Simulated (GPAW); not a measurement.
Entries from a set of simulations; values are calculated unless marked as measured.

The basis that the transmission of a Pd chain with one Au atom in line needs. The cell holds 15 atoms: 14 Pd and 1 Au. Cell: a = 9.000 Å, b = 9.000 Å, c = 37.539 Å, α = 90.0°, β = 90.0°, γ = 90.0°. Regions: left lead, 7 atoms (7 Pd); channel, 1 atom (1 Au); right lead, 7 atoms (7 Pd). Vacuum lies along a and b. The structure is stacked along c, and the current runs across the ab planes. The calculation used GPAW LCAO, PAW setups; Landauer transmission from Green's functions with principal layers (ASE), zero bias (and 1 further level or step) in GPAW 26.7.0, with DZP basis, PBE, grid spacing 0.2 Å, smearing width 0.1 eV, energies (-2, 2, 0.05) eV, broadening 0.0001 eV, 1×1×2 SCF mesh, 9 k-points along the leads, period 12.5 Å, temperature 300 K, bias (0.1, 0.2, 0.5, 1, 1.5, 2) V in one of its runs. The conductance is 2.87 G₀ and the transmission at the Fermi level, mean of the spins is 2.94. It took 6 runs, 23 min in all on 1 thread of Arm Neoverse V1, shared host (the runs of this entry). In the dzp basis the junction conducts 2.87 G₀ at 300 K, with T = 2.94 a spin at the Fermi level; the sz basis reaches that conductance within 10 %. At the Fermi level the three most open eigenchannels pass 0.99, 0.84 and 0.84. The geometry was built from estimated bond lengths and not relaxed, so the numbers describe this model structure. The run had no spin polarisation, so a magnetic state, which chains and small molecules with open shells often have, wasn't tested. Spin-orbit coupling is left out, which matters for the heavy atoms here. The currents use the zero-bias T(E) throughout, which holds only while the bias is small against the distance to the nearest feature.

[Hosts, paths, dates, database ids (printed as entryN), source tags and the programs' standing remarks are cut or masked in the printed files.]
